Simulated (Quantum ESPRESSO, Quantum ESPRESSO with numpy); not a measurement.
# Strain and the band edges of KCuBr2 (invented, CuAu-ordered zincblende type), part 2 of 2

Aim: how do the band edges of KCuBr2 (invented, CuAu-ordered zincblende type) move and split under small strains? The cell was relaxed beforehand at this level; its volume lies 12.5 % under that of the starting entry.

Quantum ESPRESSO 7.5; DFT PBEsol, scalar-relativistic, plane waves, GBRV ultrasoft pseudopotentials.

So far. Step 2 (Ground state): At this level the gap is 1.26 eV on the k-mesh of the self-consistent run, which can miss the band edges. Step 3 (Curvature at the band edges): The refined gap is 1.214 eV, 41 meV under the value on the ground-state mesh, which misses an extremum.

**13. Strained cell: along z, +1 % (continued)**

From the highest filled level of the list; bands 1 to 21 are filled. Levels at the listed points:

```tsv
k1	k2	k3	band 19 (eV)	band 20 (eV)	band 21 (eV)	band 22 (eV)	band 23 (eV)	band 24 (eV)
0	0	0	-0.0679	-0.0679	-0.0484	1.19	3.142	4.632
-0.0821	-0.0821	0	-0.2239	-0.1669	0	1.508	3.353	4.764
-0.0821	0.0821	0	-0.2239	-0.1669	0	1.508	3.353	4.764
```

**14. Ground state of the strained cell: along z, -1 %**

The opposite sign, so that central differences cancel the even orders.

The cell differs from the one that the last finished run ended in (c 6.825 → 6.690 Å).

relax.in reads:

```
 &control
    calculation='relax',
    prefix='x',
    outdir='./tmp',
    pseudo_dir='./pseudo',
    tprnfor=.true.,
    tstress=.true.,
    forc_conv_thr=1.5d-04,
    etot_conv_thr=1.0d-06,
    nstep=40,
 /
 &system
    ibrav=0,
    nat=4,
    ntyp=3,
    ecutwfc=45.0,
    ecutrho=270.0,
    occupations='fixed',
    nbnd=23,
 /
 &electrons
    conv_thr=1.0d-10,
    mixing_beta=0.7,
    electron_maxstep=100,
 /
 &ions
 /
ATOMIC_SPECIES
 K      39.0983  K.upf
 Cu     63.5460  Cu.upf
 Br     79.9040  Br.upf
CELL_PARAMETERS angstrom
     4.331006097    0.000000000    0.000000000
     0.000000000    4.331006097    0.000000000
     0.000000000    0.000000000    6.690137488
ATOMIC_POSITIONS crystal
 K      0.000000000   0.000000000   0.000000000
 Cu     0.500000000   0.500000000   0.500000000
 Br     0.000000000   0.500000000   0.326277765
 Br     0.500000000   0.000000000   0.673722235
K_POINTS automatic
 4 4 4 0 0 0
```

The run is started by

```console
$ OMP_NUM_THREADS=1 mpirun -n 4 pw.x -nk 4 -in relax.in > relax.out
```

Run time: 57 s. Hardware: 4 MPI ranks of Arm Neoverse V2, shared host; peak memory 0.15 GiB.

**15. Strained cell: along z, -1 %**

bands.in reads:

```
 &control
  verbosity = 'high'
    calculation='bands',
    prefix='x',
    outdir='./tmp',
    pseudo_dir='./pseudo',
 /
 &system
  nbnd = 28
    ibrav=0,
    nat=4,
    ntyp=3,
    ecutwfc=45.0,
    ecutrho=270.0,
    occupations='fixed',
 /
 &electrons
  diago_full_acc = .true.
  diago_thr_init = 1.0d-9
    conv_thr=1.0d-10,
    mixing_beta=0.7,
    electron_maxstep=100,
 /
 ATOMIC_SPECIES
 K      39.0983  K.upf
 Cu     63.5460  Cu.upf
 Br     79.9040  Br.upf
CELL_PARAMETERS angstrom
     4.331006097    0.000000000    0.000000000
     0.000000000    4.331006097    0.000000000
     0.000000000    0.000000000    6.690137488
ATOMIC_POSITIONS crystal
 K      0.000000000   0.000000000   0.000000000
 Cu     0.500000000   0.500000000   0.500000000
 Br     0.000000000   0.500000000   0.326340685
 Br     0.500000000   0.000000000   0.673659315
K_POINTS crystal
 3
   0.000000000  0.000000000  0.000000000 1
  -0.082134001 -0.082134001  0.000000000 1
  -0.082134001  0.082134001  0.000000000 1
```

The run is started by

```console
$ OMP_NUM_THREADS=1 mpirun -n 4 pw.x -nk 4 -in bands.in > bands.out
```

Wall time 4.3 s (4 MPI ranks); peak memory 0.15 GiB.

From the highest filled level of the list; bands 1 to 21 are filled. Levels at the listed points:

```tsv
k1	k2	k3	band 19 (eV)	band 20 (eV)	band 21 (eV)	band 22 (eV)	band 23 (eV)	band 24 (eV)
0	0	0	-0.0908	-0.0908	-0.0547	1.23	3.124	4.609
-0.0821	-0.0821	0	-0.2529	-0.1923	0	1.549	3.334	4.782
-0.0821	0.0821	0	-0.2529	-0.1923	0	1.549	3.334	4.782
```

**16. Deformation potentials**

Levels of different cells share no zero. Differences between bands need none; single edges are taken against the potential at the nuclei and a deep semicore band.

This step: DFT PBEsol, scalar-relativistic, plane waves, GBRV ultrasoft pseudopotentials (Quantum ESPRESSO with numpy post-processing).

This step gave:

```
modulus for uniform scaling (Voigt)     : 25 GPa
conduction volume potential             : -3.146 eV, from the deepest semicore band
valence volume potential                : -1.574 eV, from the deepest semicore band
longitudinal constants                  : 34.8, 34.8, 35.5 GPa, along x, y and z of the run's Cartesian frame, ions relaxed
effective acoustic potentials           : 3.45, 1.74 eV, electrons and holes, as the scattering model takes them: the volume part, with a shear part where a uniaxial potential or b and d were obtained; below cubic symmetry the r.m.s. over the strain directions that were run, each counted once
bulk modulus                            : 23.9 GPa
volume deformation potential of the gap : -1.572 eV, dE_gap/dlnV
pressure coefficient of the gap         : 57.7 meV/GPa
```

Central differences at +-0.01; hydro per unit volume strain; mean over a degenerate set; potential at the nuclei: smooth potential under a Gaussian of 0.2 Å, mean over atoms; neither reference gives absolute potentials. Deformation, by row:

```tsv
strain	band	point	kx (Å⁻¹)	ky (Å⁻¹)	kz (Å⁻¹)	dE/d(strain), from the electrostatic potential at the nuclei (eV)	the same from the deepest semicore band (eV)	lowest branch less the mean (eV)	highest branch less the mean (eV)
hydro	conduction	Γ	0	0	0	-1.581	-3.146	-	-
hydro	valence	Γ-M 0.16	-0.119	-0.119	0	-0.01	-1.574	-	-
xx	conduction	Γ	0	0	0	-1.684	-2.599	-	-
xx	valence	Γ-M 0.16	-0.119	-0.119	0	-0.252	-1.166	-	-
zz	conduction	Γ	0	0	0	-1.293	-4.121	-	-
zz	valence	Γ-M 0.16	-0.119	-0.119	0	0.66	-2.169	-	-
```

One per cent more volume, by uniform scaling, moves the gap of 1.21 eV by -16 meV.

**17. What came out**

| Property | Result |
| --- | --- |
| modulus for uniform scaling (Voigt) | 25 GPa |
| conduction volume potential | -3.146 eV, from the deepest semicore band |
| valence volume potential | -1.574 eV, from the deepest semicore band |
| longitudinal constants | 34.8, 34.8, 35.5 GPa, along x, y and z of the run's Cartesian frame, ions relaxed |
| effective acoustic potentials | 3.45, 1.74 eV, electrons and holes, as the scattering model takes them: the volume part, with a shear part where a uniaxial potential or b and d were obtained; below cubic symmetry the r.m.s. over the strain directions that were run, each counted once |
| bulk modulus | 23.9 GPa |
| volume deformation potential of the gap | -1.572 eV, dE_gap/dlnV |
| pressure coefficient of the gap | 57.7 meV/GPa |

In words: The gap changes by -1.57 eV per unit of uniform volume strain, and by 58 meV per GPa of hydrostatic pressure. Uniform shrinking of the cell opens the gap. Pressure strains the axes unevenly, so the pressure coefficient follows from the strain along each axis and is not the volume potential over the bulk modulus. Differences between bands need no reference. Shifts of a single edge depend on the reference, and neither one used here is absolute. Spin–orbit coupling is left out, which can shift and split bands of the heavier elements. The structure was built on a prototype and is not known to exist; its stability against other structures was not tested. Below cubic symmetry pressure strains the axes unequally, so the pressure coefficient is built from the potentials along the axes and differs from −a/B.

[Launcher and loader lines and one remark on files are left out of these logs.]

[Logs are printed without paths, hosts, clocks, repeated set-up lines and the standing remarks that a program may print on its own settings, such as how far it seeks lower states.]

[Hosts, paths, dates, database ids (printed as entryN), source tags and the programs' standing remarks are cut or masked in the printed files.]
